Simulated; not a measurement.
# Simulated STM of Hf(0001)-(√3×√3)R30°-S, hcp site, part 2 of 3

What would an STM show on Hf(0001)-(√3×√3)R30°-S, hcp site at several biases?

Plane-wave DFT, PBE-D3(BJ), built-in PAW (the session's first sound run).

So far, work function, upper face (eV): step 2 (relaxation) 4.54.

### Step 3. Images and spectra

This step: plane-wave DFT, PBE-D3(BJ), built-in PAW; Tersoff-Hamann images.

In the Tersoff-Hamann model the current follows the density of the states between the Fermi level and the bias, at the tip's place. That density is a faint tail, so the mesh is dense, empty bands are added and converged tightly, and narrow windows give the spectrum.

The input, input.yaml:

```yaml
crystal:
  lattice:
    - [5.5425625842, 0.0, 0.0]
    - [2.7712812921, 4.8, 0.0]
    - [0.0, 0.0, 26.7708153469]
  atoms:
    - { symbol: Hf, position: [0.0, 0.3333333333, 0.317509941] }
    - { symbol: Hf, position: [0.3333333333, 0.6666666667, 0.317509941] }
    - { symbol: Hf, position: [0.6666666667, 0.0, 0.317509941] }
    - { symbol: Hf, position: [-1.7e-09, 0.0, 0.412060666] }
    - { symbol: Hf, position: [0.333333335, 0.3333333317, 0.412060666] }
    - { symbol: Hf, position: [0.6666666667, 0.6666666683, 0.412060666] }
    - { symbol: Hf, position: [0.0, 0.3333333333, 0.5081987374] }
    - { symbol: Hf, position: [0.3333333333, 0.6666666667, 0.5081987374] }
    - { symbol: Hf, position: [0.6666666667, 0.0, 0.5083981051] }
    - { symbol: Hf, position: [-0.0054364879, 0.0, 0.5990572499] }
    - { symbol: Hf, position: [0.3387698212, 0.3278968454, 0.5990572499] }
    - { symbol: Hf, position: [0.6666666667, 0.6721031546, 0.5990572499] }
    - { symbol: S, position: [0.6666666667, 1.0, 0.6652411295] }
kpoints:
  mp_grid: { grid: [12, 12, 1] }
hamiltonian:
  xc: pbe
  dispersion: d3bj
scf:
  occupations: { method: fermi_dirac, width: 0.05 }
  convergence: { dr2_threshold: 1.0e-09 }
  n_extra_bands: 26
efield:
  axis: 3
  dipole_correction: true
  ramp_position: 0.97
  ramp_width: 0.06
output:
  band_densities:
    - { e_range: [-0.05, 0] }
    - { e_range: [-0.4, 0] }
    - { e_range: [-1.2, 0] }
    - { e_range: [0, 0.05] }
    - { e_range: [0, 0.4] }
    - { e_range: [0, 1.2] }
    - { e_range: [-2.0, -1.8] }
    - { e_range: [-1.8, -1.6] }
    - { e_range: [-1.6, -1.4] }
    - { e_range: [-1.4, -1.2] }
    - { e_range: [-1.2, -1.0] }
    - { e_range: [-1.0, -0.8] }
    - { e_range: [-0.8, -0.6] }
    - { e_range: [-0.6, -0.4] }
    - { e_range: [-0.4, -0.2] }
    - { e_range: [-0.2, 0.0] }
    - { e_range: [0.0, 0.2] }
    - { e_range: [0.2, 0.4] }
    - { e_range: [0.4, 0.6] }
    - { e_range: [0.6, 0.8] }
    - { e_range: [0.8, 1.0] }
    - { e_range: [1.0, 1.2] }
    - { e_range: [1.2, 1.4] }
    - { e_range: [1.4, 1.6] }
    - { e_range: [1.6, 1.8] }
    - { e_range: [1.8, 2.0] }
  band_residual_tolerance: 0.0001
  dos: { projected: true, e_range: [-5, 4] }
  write_potential: true
  write_density: true
  volumetric_format: npy
```

Launch:

```
> dft run input.yaml --threads 4 --pin off --max-ram 6144MiB --backend cpu --events-out ev --progress --plain --runs-dir out
```

Numbers of over 12 decimals in the logs are rounded to 6 here.

Output:

```text
[...]
Crystal: 13 atoms, lattice volume = 712.219 Å³
Basis set: ecut = 420 eV, 13961 PW (Γ)
Bands: 185, of which v1, the nominal top of the filled ones, is band 159 counted from 1 (158 counted from 0)
Symmetry: 6 space group operations
[...]
k-points: 19 of 144 (time reversal used)
[...]
SCF iter   1: F=—  HF=-189560.248127 eV  |F-HF|=—  |Δ(HF+E_count)|=         —  Δρ=6.99e-3  dr2=7.82e0  ethr=1.77e-3  p=-0.068 e·Å  D=-1.73e-2 V/Å  ΔV_dip=0.46 eV  dr2_dipole=2.05e-1  V_vac-E_F(+/−)=4.90/4.44 eV  ⟨swp⟩=6.3  Hψ=12719  notcnv=0  defer=28
[...]
SCF iter  13: F=-189560.026921 eV  HF=-189560.026921 eV  |F-HF|=2.04e-10  |Δ(HF+E_count)|=  6.98e-10  Δρ=1.02e-7  dr2=1.68e-10  ethr=1.00e-12  p=-0.015 e·Å  D=-3.89e-3 V/Å  ΔV_dip=0.10 eV  dr2_dipole=1.92e-12  V_vac-E_F(+/−)=4.49/4.39 eV  ⟨swp⟩=2.6  Hψ=6824  notcnv=0
SCF 1 converged in 13 iterations: F = -189560.026921 eV  dr2 = 1.68e-10
[...]
NSCF: frozen V_eff on 19 k-points
efield: sawtooth ramp at fractional position 0.9700 (kept from the solve that this one continues, or follows in the run), width 0.0600; the density the first Hamiltonian is built on has a dipole p = -0.015 e·Å; the dipole correction subtracts the counter field D = -3.89e-3 V/Å, which shifts the + side's vacuum level by +0.10 eV against the − side's; the planar-averaged density in the ramp window peaks in size at 5.3e-7 e/Å³
WARN: The output density's exchange-correlation potential varies sharply where the density is thin. Do not read a vacuum level from v_tot or v_xc, or from such a field of the output density. On a cell that repeats whose density bears no net charge and no dipole along the vacuum's axis use v_es (v_loc + v_h of the components); under efield.dipole_correction with no amplitude use v_es + v_field, which holds any externa [...]
SCF converged after 13 iterations
Free energy (F): -189560.026921 eV
[...]
Internal energy: -189559.865940 eV  (E = F + TS)
E sigma→0 (E₀):  -189559.946430 eV
Entropy (-TS):   -0.160981 eV (-12.383 meV/atom)
Fermi energy:    5.151361 eV
Dipole field:    D = -0.003895 V/Å  (p = -0.015332 e·Å, saw-weighted, corrected)
Work function:   Φ+ = 4.4927 eV   Φ− = 4.3885 eV
[...]
--- Band table (eV; the first three rows and the last of 19) ---
  k-point 0: bands = [... 155 lower, 5.0510, 5.1022, 5.1022, 5.1924, 5.3253, 5.3253, 5.3728, 5.5656, ... 22 higher]
  k-point 1: bands = [... 155 lower, 4.9954, 5.0247, 5.0972, 5.1579, 5.3128, 5.3377, 5.3944, 5.5262, ... 22 higher]
  k-point 2: bands = [... 155 lower, 4.9212, 4.9971, 5.0896, 5.1004, 5.1821, 5.3336, 5.4870, 5.5137, ... 22 higher]
  k-point 18: bands = [... 155 lower, 4.3357, 4.3933, 5.1243, 5.1243, 5.1392, 5.3344, 5.3344, 5.6787, ... 22 higher]
--- Band densities, each state counted as filled ---
  window                                       electrons  max residual (eV)  cut levels
  e_range: [-0.05, 0]                           0.416667             2.1e-6           0
  e_range: [-0.4, 0]                            5.097222             2.2e-6           0
  e_range: [-1.2, 0]                           17.861111             2.2e-6           0
  e_range: [0, 0.05]                            1.180556             6.0e-6           0
  e_range: [0, 0.4]                             7.694444             4.8e-5           0
  e_range: [0, 1.2]                            24.180556             8.3e-6           0
  e_range: [-2, -1.8]                           1.569444             7.9e-7           0
  e_range: [-1.8, -1.6]                         1.208333             8.0e-7           0
  e_range: [-1.6, -1.4]                         2.736111             8.2e-7           0
  e_range: [-1.4, -1.2]                         2.236111             9.5e-7           0
  e_range: [-1.2, -1]                           3.472222             1.2e-6           0
  e_range: [-1, -0.8]                           4.805556             1.3e-6           0
  e_range: [-0.8, -0.6]                         2.444444             1.5e-6           0
  e_range: [-0.6, -0.4]                         2.041667             1.8e-6           0
  e_range: [-0.4, -0.2]                         1.666667             2.0e-6           0
  e_range: [-0.2, 0]                            3.430556             2.2e-6           0
  e_range: [0, 0.2]                             4.055556             2.9e-5           0
  e_range: [0.2, 0.4]                           3.638889             4.8e-5           0
  e_range: [0.4, 0.6]                           4.250000             3.7e-5           0
  e_range: [0.6, 0.8]                           3.513889             3.1e-5           0
  e_range: [0.8, 1]                             4.402778             3.6e-5           0
  e_range: [1, 1.2]                             4.319444             5.2e-6           0
  e_range: [1.2, 1.4]                           3.750000             5.3e-6           0
  e_range: [1.4, 1.6]                           2.250000             4.2e-6           0
  e_range: [1.6, 1.8]                           2.902778             4.7e-6           0
  e_range: [1.8, 2]                             2.583333             4.8e-6           0
```

Run time: 3.7 min. Hardware: 4 threads of Arm Neoverse V2, shared host; peak memory 4.5 GiB; 15 min of CPU time.

In the SCF lines HF is the Harris–Foulkes energy and dr2 the Hartree energy of the density residual, in eV; the loop may stop once dr2 is under the threshold and the program's other checks hold. Hψ counts applications of the Hamiltonian.

Numbers from this step:

| Property | Result |
| --- | --- |
| energy at zero smearing | -189559.9464 eV |
| work function, upper face | 4.493 eV |
| work function, lower face | 4.388 eV |
| dipole along the normal | -0.01533 e·Å |
| decay constant at -0.05 V | 1.223 Å⁻¹ |
| decay constant at -0.4 V | 1.242 Å⁻¹ |
| decay constant at -1.2 V | 1.306 Å⁻¹ |
| decay constant at +0.05 V | 1.204 Å⁻¹ |
| decay constant at +0.4 V | 1.210 Å⁻¹ |
| decay constant at +1.2 V | 1.160 Å⁻¹ |
| step between the vacuum levels | 0.1043 eV |

Tip height over the top atom over a1 and a2. Constant current at the density 1.499e-05 e/Å^3, sample bias +0.4 V.

Values in Å, 12 rows by 16 columns, each cell a mean:
```
3.05 3.05 3.03 3.00 2.95 2.91 2.89 2.91 2.97 3.01 3.04 3.04 3.03 3.03 3.03 3.04
3.00 3.02 3.03 3.02 3.00 2.97 2.95 2.95 2.99 3.02 3.04 3.04 3.02 2.99 2.97 2.98
2.93 2.97 3.00 3.02 3.02 3.01 3.00 3.00 3.01 3.04 3.05 3.05 3.02 2.97 2.93 2.91
2.87 2.91 2.96 3.00 3.02 3.03 3.03 3.02 3.03 3.04 3.05 3.06 3.04 2.99 2.93 2.88
2.90 2.91 2.94 2.98 3.02 3.03 3.03 3.02 3.02 3.02 3.04 3.05 3.04 3.02 2.98 2.93
2.96 2.95 2.97 2.99 3.02 3.03 3.02 3.00 2.98 2.98 2.99 3.01 3.03 3.03 3.01 2.99
3.01 3.01 3.01 3.02 3.04 3.04 3.03 3.00 2.96 2.93 2.92 2.94 2.98 3.01 3.02 3.02
3.03 3.03 3.02 3.03 3.05 3.05 3.05 3.02 2.97 2.91 2.88 2.88 2.93 2.98 3.01 3.03
3.03 3.02 3.02 3.02 3.03 3.05 3.06 3.05 3.01 2.96 2.90 2.88 2.91 2.95 2.99 3.02
3.03 3.02 3.00 2.98 2.97 2.99 3.02 3.04 3.04 3.02 2.98 2.95 2.95 2.97 3.00 3.02
3.04 3.02 2.99 2.95 2.92 2.92 2.95 2.99 3.03 3.04 3.03 3.01 3.01 3.02 3.03 3.04
3.05 3.04 3.01 2.96 2.91 2.87 2.88 2.93 2.99 3.03 3.04 3.04 3.04 3.04 3.05 3.06
```
Columns: a1 from 0 to 0.95; rows upwards: a2 from 0 to 0.95.

Tip height over the top atom over a1 and a2. Constant current at the density 4.946e-05 e/Å^3, sample bias +1.2 V.

Ten even steps from '0' (2.88 Å) to '9' (3.08 Å):
```
77765420014689998766
66776532123578987655
45677654333567876544
34567765544567765422
12457777665667664310
01356777776677664310
01246777777777765320
11345677776677776532
33345677766666776654
54556677655455667765
66666776654333456777
77667777653211345677
77777777653200124677
77776677664310013567
77766566766431012457
77655445677654223456
77654333567876544456
77653212357898765566
77654200146899987667
77764210025799998777
```
Columns: a1 from 0 to 0.95; rows upwards: a2 from 0 to 0.95.

Tip height over the top atom over a1 and a2. Constant current at the density 8.911e-09 e/Å^3, sample bias -0.05 V.

Ten even steps from '0' (4.14 Å) to '9' (4.81 Å):
```
54321234578899999887
65321123567899999887
65321112456788999887
65321001245678888877
54321000134567777776
54321000013456666666
43321000011334555555
33221000001123444444
22211111111112233333
11112222221111222222
11112233333222111111
00112344444433221000
00113345555554332100
00013456666666543210
00013456777777654321
10012456788888776532
21112456788999887653
32112356789999988765
43212345788999998875
54221235678999999876
```
Columns: a1 from 0 to 0.95; rows upwards: a2 from 0 to 0.95.

Tip height over the top atom over a1 and a2. Constant current at the density 3.488e-06 e/Å^3, sample bias -0.4 V.

Ten even steps from '0' (2.80 Å) to '9' (3.32 Å):
```
32211000146799998765
32211100125688998765
32221110123567888764
22111111112456777654
21111221112345565543
10011222212233444331
00001122211222333221
00001122211112222210
00001111111111122211
10011111111001111111
11111122211000011111
21111222221000001122
22112223332210000112
22212233444331100112
22111234556554321111
11111124567776542211
21110123567888764322
21110012568899876532
22110001467999987653
32110000357899998754
```
Columns: a1 from 0 to 0.95; rows upwards: a2 from 0 to 0.95.

Density over a1 and a2. Constant height 4.5 Å over the top atom, sample bias -0.05 V.

Ten even steps from '0' (0.43 × 1e-8 e/Å³) to '9' (2.01 × 1e-8 e/Å³):
```
32100012346789998764
32100001235678998765
32110001124567887765
32110000123456677654
32110000012334555544
22100000001223444443
21100000000112233332
11100000000011122222
11000000000000111111
00000000000000000000
00000111111110000000
00001112222211100000
00001122333322110000
00001223444443221000
00001233455554432110
00001234566776543211
10001124567887765321
10000123567899876532
21000123467899987643
21100112457899998754
```
Columns: a1 from 0 to 0.95; rows upwards: a2 from 0 to 0.95.

Table of local density of states 4 A over the top atom by energy, zero at the Fermi level; values in e/(Å³ eV):

```
energy (eV)  mean over the cell  over S (atom 13)  over Hf (atom 10)
      -1.90              1.1e-6            4.0e-6             9.7e-7
      -1.70              7.9e-7            2.7e-6             7.0e-7
      -1.50              1.3e-6            4.0e-6             1.1e-6
      -1.30              8.7e-7            3.0e-6             7.6e-7
      -1.10              8.7e-7            2.8e-6             7.6e-7
      -0.90              8.0e-7            2.8e-6             6.8e-7
      -0.70              1.3e-6            4.9e-6             1.1e-6
      -0.50              6.9e-7            1.8e-6             6.4e-7
      -0.30              4.7e-7            1.0e-6             4.3e-7
      -0.10              9.4e-7            1.5e-6             9.5e-7
      -0.03              6.0e-7            1.5e-6             6.0e-7
       0.03              3.1e-6            4.4e-6             3.3e-6
       0.10              3.7e-6            3.4e-6             4.1e-6
       0.30              2.9e-6            3.0e-6             3.1e-6
       0.50              2.7e-6            3.0e-6             2.7e-6
       0.70              2.3e-6            2.9e-6             2.2e-6
       0.90              6.6e-6            5.5e-6             6.9e-6
       1.10              5.5e-6            3.0e-6             5.7e-6
       1.30              5.3e-6            3.1e-6             5.5e-6
       1.50              3.2e-6            3.6e-6             3.2e-6
       1.70              5.1e-6            6.4e-6             4.9e-6
       1.90              4.2e-6            7.6e-6             4.1e-6
```

States from -1.2 to 0 eV. Table of planar mean of the window's density by height over the top atom:

```
height over the top atom (Å)  planar mean of the window's density (e/Å³)
                        1.50                                      7.3e-4
                        1.75                                      3.8e-4
                        2.00                                      2.0e-4
                        2.25                                      1.0e-4
                        2.50                                      5.2e-5
                        2.75                                      2.7e-5
                        3.00                                      1.4e-5
                        3.25                                      7.3e-6
                        3.50                                      3.8e-6
                        3.75                                      2.0e-6
                        4.00                                      1.0e-6
                        4.25                                      5.3e-7
                        4.50                                      2.8e-7
                        4.75                                      1.5e-7
                        5.00                                      7.6e-8
                        5.25                                      4.0e-8
                        5.50                                      2.1e-8
                        5.75                                      1.1e-8
                        6.00                                      6.0e-9
                        6.25                                      3.2e-9
                        6.50                                      1.7e-9
                        6.75                                     8.9e-10
                        7.00                                     5.0e-10
```

Projected DOS per atom over height of the atomic layer and energy from the Fermi level. Layers: Hf3 Hf3 Hf3 Hf3 S from below.

Ten even steps from '0' (0.08 states/eV) to '9' (4.35 states/eV), each cell a mean:
```
32120
21010
11010
33220
12320
33430
32230
42230
42230
31110
22220
33320
21210
01110
11211
11111
11112
01101
00002
00019
00013
00001
```
Columns: height of the atomic layer (Å) from 8.5 to 17.8 (not evenly spaced); rows upwards: energy from the Fermi level (eV) from -4.97 to 3.15.

Band density in the ca plane at fractional y = 0.000, with atoms of Hf and S within 0.2 Å of it.

Ten steps, logarithmic in the rise over the least value, from '0' (0.00 × 1e-3 Å⁻³) to '9' (6.50 × 1e-3 Å⁻³), each cell a mean:
```
65567877776654334567787654321000000000000000
66667768987654345789766666532100000000000000
77776468988666555788735677642100000000000000
98765468998677775677633577753100000000000000
87765468998677985677641334653100000000000000
88765468998677885677641345653100000000000000
98765468887666665677652356642100000000000000
77665456776555555667764234431000000000000000
66655445555555554456765421110000000000000000
66554333333455544345776531000000000000000000
65544433333455544335776532000000000000000000
65555544444455444435787542000000000000000000
65567865655554444545897532000000000000000000
65568977766554335676897421000000000000000000
65557877666654334677876432110000000000000000
```
Columns run along c (16.0 Å, from fractional 0.33 to 0.93 of the cell), rows up along a (5.5 Å). Atoms in or near the plane, at fractional coordinates: Hf at (0.41, 0.00), Hf at (0.51, 0.67), Hf at (0.60, 0.99), S at (0.67, 0.67).

Band density in the ca plane at fractional y = 0.000, with atoms of Hf and S within 0.2 Å of it.

Ten steps, logarithmic in the rise over the least value, from '0' (0.000 Å⁻³) to '9' (0.058 Å⁻³), each cell a mean:
```
88788888877766556777887654321000000000000000
88776788777776556788777665431000000000000000
98765677777777666677655677642100000000000000
98765567777777775666544677653100000000000000
98765567777677885566532434653100000000000000
98765567777677885566532445653100000000000000
97655567776667775566543455542100000000000000
76655666666666655566654333321000000000000000
76555666555555555556665421110000000000000000
66555665555555555556666532100000000000000000
76666665555556555556676543100000000000000000
76666666566666655556777653210000000000000000
87777876666666556666787653210000000000000000
88778887777766556677887653210000000000000000
88888888887766556778877643210000000000000000
```
Columns run along c (16.0 Å, from fractional 0.33 to 0.93 of the cell), rows up along a (5.5 Å). Atoms in or near the plane, at fractional coordinates: Hf at (0.41, 0.00), Hf at (0.51, 0.67), Hf at (0.60, 0.99), S at (0.67, 0.67).

Band density in the ca plane at fractional y = 0.000, with atoms of Hf and S within 0.2 Å of it.

Ten steps, logarithmic in the rise over the least value, from '0' (0.00 Å⁻³) to '9' (0.16 Å⁻³), each cell a mean:
```
88889988888888888888898653211000000000000000
88888888888888888889877655432100000000000000
98888888877788887888755676643100000000000000
99888888887888887888744677764210000000000000
89988888888888988888644545774210000000000000
99888888887899987888644555764210000000000000
88888888877799977777654566653210000000000000
77777777777777766677654444432100000000000000
66666666677666666666665432211000000000000000
66666656666666666566666532100000000000000000
66666666667666666666776542100000000000000000
76666776677777776666777643100000000000000000
77777898777777877767887643210000000000000000
88888999888888888878998653210000000000000000
88889999988888888888998753210000000000000000
```
Columns run along c (16.0 Å, from fractional 0.33 to 0.93 of the cell), rows up along a (5.5 Å). Atoms in or near the plane, at fractional coordinates: Hf at (0.41, 0.00), Hf at (0.51, 0.67), Hf at (0.60, 0.99), S at (0.67, 0.67).

By hand: a state at energy E under a flat barrier decays with κ = 0.512 √(barrier in eV) Å⁻¹. For the window at +0.05 V the mean barrier is 4.49 − (+0.03) = 4.47 eV, so κ = 1.08 Å⁻¹ for states at the zone centre; the fit gives 1.20 Å⁻¹. It is larger, as for states with momentum along the surface, which decay faster.

Over the biases and setpoints the corrugation runs from 0.068 to 1.2 Å.

[end of part 2 of 3]

[Logs are printed without paths, hosts, clocks, repeated set-up lines and the standing remarks that a program may print on its own settings, such as how far it seeks lower states.]

[Hosts, paths, dates, database ids (printed as entryN), source tags and the programs' standing remarks are cut or masked in the printed files.]
